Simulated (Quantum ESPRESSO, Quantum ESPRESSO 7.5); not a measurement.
## Cl-SiSi-Cl chair, 1 layer, stepped through biaxial strain

What law, if any, do the results for Cl-SiSi-Cl chair, 1 layer follow against biaxial strain?

Main program and level: Quantum ESPRESSO 7.5; plane-wave DFT, PBE, GBRV ultrasoft pseudopotentials.

Report form: the programs' logs are mostly left out.

**1. Starting point**

The cell holds 4 atoms: 2 Cl and 2 Si. Its edges and angles: a = 3.663 Å, b = 3.663 Å, c = 20.000 Å, α = 90.0°, β = 90.0°, γ = 120.0°. Vacuum lies along c.

Set-up: Cell and atoms are first relaxed; each strained cell is then held and the atoms relax in it. A periodic run with 15 Å of vacuum in the starting cell gives the vacuum levels, and bands follow along a path.

Members -2, -1, 0, 1 and 2 took the same steps and show in the table alone.

This sheet is a model structure: its symmetry is held, and its stability is not tested here.

**2. Relaxing cell and ions of the reference**

What the set-up leaves free in this member is relaxed.

The input, ref.relax.in:

```
&control
  prefix = 'ref.relax'
  outdir = './out'
  pseudo_dir = './pseudo'
  nstep = 80
  forc_conv_thr = 0.0004
  calculation = 'vc-relax'
  etot_conv_thr = 1e-06
/
&system
  ibrav = 0
  nat = 4
  ntyp = 2
  ecutwfc = 50
  ecutrho = 250
  occupations = 'smearing'
  smearing = 'fd'
  degauss = 0.004
/
&electrons
  conv_thr = 1e-09
  mixing_beta = 0.4
  electron_maxstep = 120
  mixing_mode = 'plain'
/
&ions
/
&cell
  cell_dofree = '2Dxy'
  press_conv_thr = 0.3
/
ATOMIC_SPECIES
  Cl  35.4500  cl_pbe_v1.4.uspp.F.UPF
  Si  28.0850  si_pbe_v1.uspp.F.UPF
CELL_PARAMETERS angstrom
  3.66300000000000 0.00000000000000 0.00000000000000
  -1.83150000000000 3.17225105406240 0.00000000000000
  0.00000000000000 0.00000000000000 20.00000000000000
ATOMIC_POSITIONS crystal
  Cl  0.666666666700 0.333333333300 0.375000000000
  Si  0.666666666700 0.333333333300 0.481500000000
  Si  0.333333333300 0.666666666700 0.518500000000
  Cl  0.333333333300 0.666666666700 0.625000000000
K_POINTS automatic
  12 12 1 0 0 0
```

Launch:

```sh
$ OMP_NUM_THREADS=1 mpirun -n 4 pw.x -nk 4 -in ref.relax.in > ref.relax.out
```

Elapsed: 4.2 min, on 4 MPI ranks of Intel Xeon Platinum 8488C (Sapphire Rapids), shared host; peak memory 0.83 GiB; 17 min of CPU time.

Relaxation path:

| step | energy less that of the first step (eV) | largest force (eV/Å) | volume (Å³) |
| --- | --- | --- | --- |
| 1 | 0.0000 | 1.6335 | 232.40 |
| 2 | -0.1608 | 0.3494 | 235.68 |
| 3 | -0.2388 | 0.6113 | 240.73 |
| 4 | -0.3109 | 0.8968 | 247.34 |
| 5 | -0.3786 | 0.7878 | 254.71 |
| 6 | -0.4345 | 0.3634 | 265.97 |
| 7 | -0.4415 | 0.1947 | 268.95 |
| 8 | -0.4458 | 0.1968 | 270.23 |
| 9 | -0.4493 | 0.1242 | 270.35 |
| 10 | -0.4503 | 0.0526 | 269.70 |
| 11 | -0.4504 | 0.0162 | 269.39 |
| 12 | -0.4504 | 0.0024 | 269.37 |
| 13 | -0.4515 | 0.0024 | 269.37 |

| cell as run | before | after | change |
| --- | --- | --- | --- |
| a (Å) | 3.663 | 3.944 | +7.7 % |
| b (Å) | 3.663 | 3.944 | +7.7 % |

The atoms that moved most (Å, along periodic axes as changes of fractional coordinates times the final cell, across vacuum about the mean position):

| atom | dx | dy | dz | length |
| --- | --- | --- | --- | --- |
| Cl1 | 0.000 | 0.000 | 0.059 | 0.059 |
| Cl4 | 0.000 | 0.000 | -0.059 | 0.059 |
| Si3 | 0.000 | 0.000 | -0.009 | 0.009 |
| Si2 | 0.000 | 0.000 | 0.009 | 0.009 |

Final coordinates:

```cif
data_structure
_symmetry_space_group_name_H-M 'P 1'
_symmetry_Int_Tables_number 1
_cell_length_a 3.9436
_cell_length_b 3.9436
_cell_length_c 20.0000
_cell_angle_alpha 90.000
_cell_angle_beta 90.000
_cell_angle_gamma 120.000
_cell_volume 269.37
loop_
_atom_site_label
_atom_site_type_symbol
_atom_site_fract_x
_atom_site_fract_y
_atom_site_fract_z
_atom_site_occupancy
Cl1 Cl 0.66667 0.33333 0.37794 1
Si2 Si 0.66667 0.33333 0.48195 1
Si3 Si 0.33333 0.66667 0.51805 1
Cl4 Cl 0.33333 0.66667 0.62206 1
```

 The last row is no step: it is a fresh SCF in the final cell with a new plane-wave basis, -1 meV from the row before.

Numbers from this step:

| Item | Value |
| --- | --- |
| free energy | -1169.7440 eV |
| Fermi energy | -1.851 eV |

**3. Relaxing the ions, -4 %**

The input, m0.relax.in:

```
&control
  prefix = 'm0.relax'
  outdir = './out'
  pseudo_dir = './pseudo'
  nstep = 40
  forc_conv_thr = 0.0003
  calculation = 'relax'
  tstress = .true.
/
&system
  ibrav = 0
  nat = 4
  ntyp = 2
  ecutwfc = 50
  ecutrho = 250
  occupations = 'smearing'
  smearing = 'fd'
  degauss = 0.002
/
&electrons
  conv_thr = 1e-09
  mixing_beta = 0.4
  electron_maxstep = 120
  mixing_mode = 'plain'
/
&ions
/
ATOMIC_SPECIES
  Cl  35.4500  cl_pbe_v1.4.uspp.F.UPF
  Si  28.0850  si_pbe_v1.uspp.F.UPF
CELL_PARAMETERS angstrom
  3.78590090400000 0.00000000000000 0.00000000000000
  -1.89295045248000 3.27868635936000 0.00000000000000
  0.00000000000000 0.00000000000000 20.00000000000000
ATOMIC_POSITIONS crystal
  Cl  0.666666666700 0.333333333300 0.377944611900
  Si  0.666666666700 0.333333333300 0.481954153400
  Si  0.333333333300 0.666666666700 0.518045846600
  Cl  0.333333333300 0.666666666700 0.622055388100
K_POINTS automatic
  12 12 1 0 0 0
```

Launch:

```sh
$ OMP_NUM_THREADS=1 mpirun -n 4 pw.x -nk 4 -in m0.relax.in > m0.relax.out
```

Run time: 2.5 min. Hardware: 4 MPI ranks; peak memory 0.86 GiB.

Relaxation path:

| step | energy less that of the first step (eV) | largest force (eV/Å) |
| --- | --- | --- |
| 1 | 0.0000 | 0.5460 |
| 2 | -0.0087 | 0.2269 |
| 3 | -0.0126 | 0.2019 |
| 4 | -0.0149 | 0.1533 |
| 5 | -0.0162 | 0.0500 |
| 6 | -0.0163 | 0.0110 |
| 7 | -0.0163 | 0.0005 |

The atoms that moved most (Å):

| atom | dx | dy | dz | length |
| --- | --- | --- | --- | --- |
| Si3 | 0.000 | 0.000 | 0.030 | 0.030 |
| Si2 | 0.000 | 0.000 | -0.030 | 0.030 |
| Cl1 | 0.000 | 0.000 | -0.023 | 0.023 |
| Cl4 | 0.000 | 0.000 | 0.023 | 0.023 |

Final coordinates:

```xyz
4
Lattice="3.7859 0.0000 0.0000 -1.8930 3.2787 0.0000 0.0000 0.0000 20.0000" Properties=species:S:1:pos:R:3
Cl    1.8930    1.0929    7.5362
Si    1.8930    1.0929    9.6086
Si    0.0000    2.1858   10.3914
Cl    0.0000    2.1858   12.4638
```

The relaxation lowers the energy by 4 meV an atom.

Read from the output:

```
free energy  : -1169.6396 eV
Fermi energy : -1.417 eV
```

**4. SCF with pw.x, -4 %**

The self-consistent run of this member.

The input, m0.scf.in:

```
&control
  prefix = 'm0.scf'
  outdir = './out'
  pseudo_dir = './pseudo'
  calculation = 'scf'
  tprnfor = .true.
/
&system
  ibrav = 0
  nat = 4
  ntyp = 2
  ecutwfc = 40
  ecutrho = 200
  occupations = 'smearing'
  smearing = 'fd'
  degauss = 0.002
  nbnd = 15
/
&electrons
  conv_thr = 1e-09
  mixing_beta = 0.4
  electron_maxstep = 120
  mixing_mode = 'plain'
/
ATOMIC_SPECIES
  Cl  35.4500  cl_pbe_v1.4.uspp.F.UPF
  Si  28.0850  si_pbe_v1.uspp.F.UPF
CELL_PARAMETERS angstrom
  3.78590090400000 0.00000000000000 0.00000000000000
  -1.89295045248000 3.27868635936000 0.00000000000000
  0.00000000000000 0.00000000000000 20.00000000000000
ATOMIC_POSITIONS crystal
  Cl  0.666666666700 0.333333333300 0.376808752000
  Si  0.666666666700 0.333333333300 0.480431601000
  Si  0.333333333300 0.666666666700 0.519568399000
  Cl  0.333333333300 0.666666666700 0.623191248000
K_POINTS automatic
  12 12 1 0 0 0
```

Launch:

```sh
$ OMP_NUM_THREADS=1 mpirun -n 4 pw.x -nk 4 -in m0.scf.in > m0.scf.out
```

The job ended after 21 s (4 MPI ranks; peak memory 0.64 GiB).

Numbers from this step:

| Property | Result |
| --- | --- |
| free energy | -1169.6378 eV |
| Fermi energy | -1.423 eV |
| valence top, on the run's zero | -1.971 eV |
| conduction bottom, on the run's zero | -0.8179 eV |
| gap by band count | 1.153 eV |

**5. Potential by pp.x, -4 %**

plot_num = 11 writes the bare and Hartree potential, from which vacuum levels or, in a crystal, the mean potential are read.

The input, m0.pot.in:

```
&inputpp
  prefix = 'm0.scf'
  outdir = './out'
  filplot = 'm0.pot.dat'
  plot_num = 11
/
```

Launch:

```sh
$ OMP_NUM_THREADS=1 mpirun -n 4 pp.x -in m0.pot.in > m0.pot.out
```

Run time: 1.9 s. Hardware: 4 MPI ranks; peak memory 0.1 GiB.

Read from the output:

- slope of the potential above: 8.64e-6 eV/Å
- upper vacuum line continued to the top atoms, over the valence top: 5.550 eV
- slope of the potential below: -1.15e-5 eV/Å
- lower vacuum line continued to the bottom atoms, over the valence top: 5.549 eV
- vacuum level at the upper face over the valence top of the mesh: 5.550 eV
- vacuum level at the lower face over the valence top of the mesh: 5.550 eV

Electrostatic potential energy of an electron; zero at the highest filled level of the SCF mesh. Table of potential energy, planar mean by z:

z (Å), potential energy, planar mean (eV) and a bar from the least value:
```
      0.0        5.5 ##############################
      0.5        5.5 ##############################
      1.0        5.5 ##############################
      1.5        5.5 ##############################
      2.0        5.5 ##############################
      2.5        5.5 ##############################
      3.0        5.5 ##############################
      3.5        5.5 ##############################
      4.0        5.5 ##############################
      4.5        5.5 ##############################
      5.0        5.5 ##############################
      5.5        5.5 ##############################
      6.0        5.4 ##############################
      6.5        4.6 ############################
      7.0        0.3 #####################
      7.5       -8.3 #####
      8.0       -1.9 #################
      8.5        2.0 ########################
      9.0       -2.3 ################
      9.5       -8.8 #####
     10.0      -11.4 
     10.5       -8.8 #####
     11.0       -2.3 ################
     11.5        2.0 ########################
     12.0       -1.9 #################
     12.5       -8.3 #####
     13.0        0.3 #####################
     13.5        4.6 ############################
     14.0        5.4 ##############################
     14.5        5.5 ##############################
     15.0        5.5 ##############################
     15.5        5.5 ##############################
     16.0        5.5 ##############################
     16.5        5.5 ##############################
     17.0        5.5 ##############################
     17.5        5.5 ##############################
     18.0        5.5 ##############################
     18.5        5.5 ##############################
     19.0        5.5 ##############################
     19.5        5.5 ##############################
```

**6. Bands along a path, -4 %**

Bands along a path place the edges.

m0.bands.in is the input of step 4 with these lines changed:

```diff
@@ -1,7 +1,6 @@
 &control
-  prefix = 'm0.scf'
+  prefix = 'm0.bands'
   outdir = './out'
   pseudo_dir = './pseudo'
-  calculation = 'scf'
-  tprnfor = .true.
+  calculation = 'bands'
 /
@@ -16,6 +15,6 @@
   degauss = 0.002
-  nbnd = 15
+  nbnd = 17
 /
 &electrons
-  conv_thr = 1e-09
+  conv_thr = 1e-07
   mixing_beta = 0.4
@@ -36,3 +35,7 @@
   Cl  0.333333333300 0.666666666700 0.623191248000
-K_POINTS automatic
-  12 12 1 0 0 0
+K_POINTS crystal_b
+4
+  0.0000000000 0.0000000000 0.0000000000 12
+  0.5000000000 0.0000000000 0.0000000000 12
+  0.3333333333 0.3333333333 0.0000000000 12
+  0.0000000000 0.0000000000 0.0000000000 1
```

Launch:

```sh
$ cp -r out/m0.scf.save out/m0.bands.save
$ cp out/m0.scf.xml out/m0.bands.xml
$ OMP_NUM_THREADS=1 mpirun -n 4 pw.x -nk 4 -in m0.bands.in > m0.bands.out
```

It took 20 s on 4 MPI ranks; peak memory 0.39 GiB; 80 s of CPU time.

Band numbers count within the set of bands kept for display. The electronic bands at the labelled points (eV, zero at the highest filled level of the SCF mesh; v1 is the highest filled band, c1 the lowest empty one):

| point | v4 | v3 | v2 | v1 | c1 | c2 | c3 | c4 |
| --- | --- | --- | --- | --- | --- | --- | --- | --- |
| Γ | -2.51 | -2.51 | 0.00 | 0.00 | 1.15 | 3.54 | 3.56 | 3.56 |
| halfway | -3.13 | -2.67 | -2.14 | -0.68 | 1.88 | 2.75 | 4.96 | 5.56 |
| M | -3.45 | -3.18 | -2.83 | -1.08 | 1.63 | 3.22 | 3.50 | 6.37 |
| halfway | -3.56 | -3.08 | -2.99 | -1.82 | 3.18 | 3.62 | 3.65 | 5.34 |
| K | -3.62 | -3.03 | -3.03 | -2.33 | 3.71 | 3.71 | 4.55 | 6.36 |
| halfway | -3.06 | -2.95 | -2.23 | -1.25 | 2.32 | 3.85 | 4.40 | 5.00 |
| Γ | -2.51 | -2.51 | 0.00 | 0.00 | 1.15 | 3.54 | 3.56 | 3.56 |

Along this path the valence top lies at Γ and the conduction bottom at Γ.

**7. Relaxing the ions, -3 %**

The input, m1.relax.in:

```
&control
  prefix = 'm1.relax'
  outdir = './out'
  pseudo_dir = './pseudo'
  nstep = 40
  forc_conv_thr = 0.0003
  calculation = 'relax'
  tstress = .true.
/
&system
  ibrav = 0
  nat = 4
  ntyp = 2
  ecutwfc = 50
  ecutrho = 250
  occupations = 'smearing'
  smearing = 'fd'
  degauss = 0.002
/
&electrons
  conv_thr = 1e-09
  mixing_beta = 0.4
  electron_maxstep = 120
  mixing_mode = 'plain'
/
&ions
/
ATOMIC_SPECIES
  Cl  35.4500  cl_pbe_v1.4.uspp.F.UPF
  Si  28.0850  si_pbe_v1.uspp.F.UPF
CELL_PARAMETERS angstrom
  3.82533737175000 0.00000000000000 0.00000000000000
  -1.91266868636000 3.31283934227000 0.00000000000000
  0.00000000000000 0.00000000000000 20.00000000000000
ATOMIC_POSITIONS crystal
  Cl  0.666666666700 0.333333333300 0.377944611900
  Si  0.666666666700 0.333333333300 0.481954153400
  Si  0.333333333300 0.666666666700 0.518045846600
  Cl  0.333333333300 0.666666666700 0.622055388100
K_POINTS automatic
  12 12 1 0 0 0
```

Launch:

```sh
$ OMP_NUM_THREADS=1 mpirun -n 4 pw.x -nk 4 -in m1.relax.in > m1.relax.out
```

The job ended after 2.4 min (4 MPI ranks; peak memory 0.87 GiB; 9.6 min of CPU time).

Relaxation path:

| step | energy less that of the first step (eV) | largest force (eV/Å) |
| --- | --- | --- |
| 1 | 0.0000 | 0.3846 |
| 2 | -0.0043 | 0.1634 |
| 3 | -0.0064 | 0.1433 |
| 4 | -0.0075 | 0.1109 |
| 5 | -0.0082 | 0.0375 |
| 6 | -0.0083 | 0.0087 |
| 7 | -0.0083 | 0.0005 |

The atoms that moved most (Å):

| atom | dx | dy | dz | length |
| --- | --- | --- | --- | --- |
| Si3 | 0.000 | 0.000 | 0.022 | 0.022 |
| Si2 | 0.000 | 0.000 | -0.022 | 0.022 |
| Cl1 | 0.000 | 0.000 | -0.016 | 0.016 |
| Cl4 | 0.000 | 0.000 | 0.016 | 0.016 |

The relaxed structure:

```xyz
4
Lattice="3.8253 0.0000 0.0000 -1.9127 3.3128 0.0000 0.0000 0.0000 20.0000" Properties=species:S:1:pos:R:3
Cl    1.9127    1.1043    7.5424
Si    1.9127    1.1043    9.6170
Si    0.0000    2.2086   10.3830
Cl    0.0000    2.2086   12.4576
```

The relaxation lowers the energy by 2 meV an atom.

Read from the output:

| Item | Value |
| --- | --- |
| free energy | -1169.6864 eV |
| Fermi energy | -1.470 eV |

**8. SCF with pw.x, -3 %**

The input, m1.scf.in:

```
&control
  prefix = 'm1.scf'
  outdir = './out'
  pseudo_dir = './pseudo'
  calculation = 'scf'
  tprnfor = .true.
/
&system
  ibrav = 0
  nat = 4
  ntyp = 2
  ecutwfc = 40
  ecutrho = 200
  occupations = 'smearing'
  smearing = 'fd'
  degauss = 0.002
  nbnd = 15
/
&electrons
  conv_thr = 1e-09
  mixing_beta = 0.4
  electron_maxstep = 120
  mixing_mode = 'plain'
/
ATOMIC_SPECIES
  Cl  35.4500  cl_pbe_v1.4.uspp.F.UPF
  Si  28.0850  si_pbe_v1.uspp.F.UPF
CELL_PARAMETERS angstrom
  3.82533737175000 0.00000000000000 0.00000000000000
  -1.91266868636000 3.31283934227000 0.00000000000000
  0.00000000000000 0.00000000000000 20.00000000000000
ATOMIC_POSITIONS crystal
  Cl  0.666666666700 0.333333333300 0.377122015400
  Si  0.666666666700 0.333333333300 0.480851545400
  Si  0.333333333300 0.666666666700 0.519148454600
  Cl  0.333333333300 0.666666666700 0.622877984600
K_POINTS automatic
  12 12 1 0 0 0
```

Launch:

```sh
$ OMP_NUM_THREADS=1 mpirun -n 4 pw.x -nk 4 -in m1.scf.in > m1.scf.out
```

Elapsed: 18 s, on 4 MPI ranks; peak memory 0.57 GiB.

Read from the output:

- free energy: -1169.6846 eV
- Fermi energy: -1.469 eV
- valence top, on the run's zero: -2.127 eV
- conduction bottom, on the run's zero: -0.9049 eV
- gap by band count: 1.222 eV

**9. Relaxation with pw.x, 3 %**

The input, m7.relax.in:

```
&control
  prefix = 'm7.relax'
  outdir = './out'
  pseudo_dir = './pseudo'
  nstep = 40
  forc_conv_thr = 0.0003
  calculation = 'relax'
  tstress = .true.
/
&system
  ibrav = 0
  nat = 4
  ntyp = 2
  ecutwfc = 50
  ecutrho = 250
  occupations = 'smearing'
  smearing = 'fd'
  degauss = 0.002
/
&electrons
  conv_thr = 1e-09
  mixing_beta = 0.4
  electron_maxstep = 120
  mixing_mode = 'plain'
/
&ions
/
ATOMIC_SPECIES
  Cl  35.4500  cl_pbe_v1.4.uspp.F.UPF
  Si  28.0850  si_pbe_v1.uspp.F.UPF
CELL_PARAMETERS angstrom
  4.06195617825000 0.00000000000000 0.00000000000000
  -2.03097808964000 3.51775723973000 0.00000000000000
  0.00000000000000 0.00000000000000 20.00000000000000
ATOMIC_POSITIONS crystal
  Cl  0.666666666700 0.333333333300 0.377944611900
  Si  0.666666666700 0.333333333300 0.481954153400
  Si  0.333333333300 0.666666666700 0.518045846600
  Cl  0.333333333300 0.666666666700 0.622055388100
K_POINTS automatic
  12 12 1 0 0 0
```

Launch:

```sh
$ OMP_NUM_THREADS=1 mpirun -n 4 pw.x -nk 4 -in m7.relax.in > m7.relax.out
```

Wall time 3.1 min (4 MPI ranks); peak memory 0.94 GiB; 12 min of CPU time.

Step by step:

| step | energy less that of the first step (eV) | largest force (eV/Å) |
| --- | --- | --- |
| 1 | 0.0000 | 0.2583 |
| 2 | -0.0020 | 0.1203 |
| 3 | -0.0032 | 0.1023 |
| 4 | -0.0038 | 0.0857 |
| 5 | -0.0042 | 0.0336 |
| 6 | -0.0043 | 0.0099 |
| 7 | -0.0043 | 0.0007 |

The atoms that moved most (Å):

| atom | dx | dy | dz | length |
| --- | --- | --- | --- | --- |
| Si2 | 0.000 | 0.000 | 0.017 | 0.017 |
| Si3 | 0.000 | 0.000 | -0.017 | 0.017 |
| Cl4 | 0.000 | 0.000 | -0.013 | 0.013 |
| Cl1 | 0.000 | 0.000 | 0.013 | 0.013 |

The relaxed structure:

```cif
data_structure
_symmetry_space_group_name_H-M 'P 1'
_symmetry_Int_Tables_number 1
_cell_length_a 4.0620
_cell_length_b 4.0620
_cell_length_c 20.0000
_cell_angle_alpha 90.000
_cell_angle_beta 90.000
_cell_angle_gamma 120.000
_cell_volume 285.78
loop_
_atom_site_label
_atom_site_type_symbol
_atom_site_fract_x
_atom_site_fract_y
_atom_site_fract_z
_atom_site_occupancy
Cl1 Cl 0.66667 0.33333 0.37860 1
Si2 Si 0.66667 0.33333 0.48281 1
Si3 Si 0.33333 0.66667 0.51719 1
Cl4 Cl 0.33333 0.66667 0.62140 1
```

The relaxation lowers the energy by 1 meV an atom.

Read from the output:

| Item | Value |
| --- | --- |
| free energy | -1169.6954 eV |
| Fermi energy | -2.223 eV |

(Continued in part 2 of 2.)

[Logs are printed without paths, hosts, clocks, repeated set-up lines and the standing remarks that a program may print on its own settings, such as how far it seeks lower states.]

[Hosts, paths, dates, database ids (printed as entryN), source tags and the programs' standing remarks are cut or masked in the printed files.]

[Maps of the electrostatic potential energy from the unnamed code leave out the sawtooth potential of an applied field or a dipole correction, so their vacuum need not be flat; planar profiles and work functions include it.]
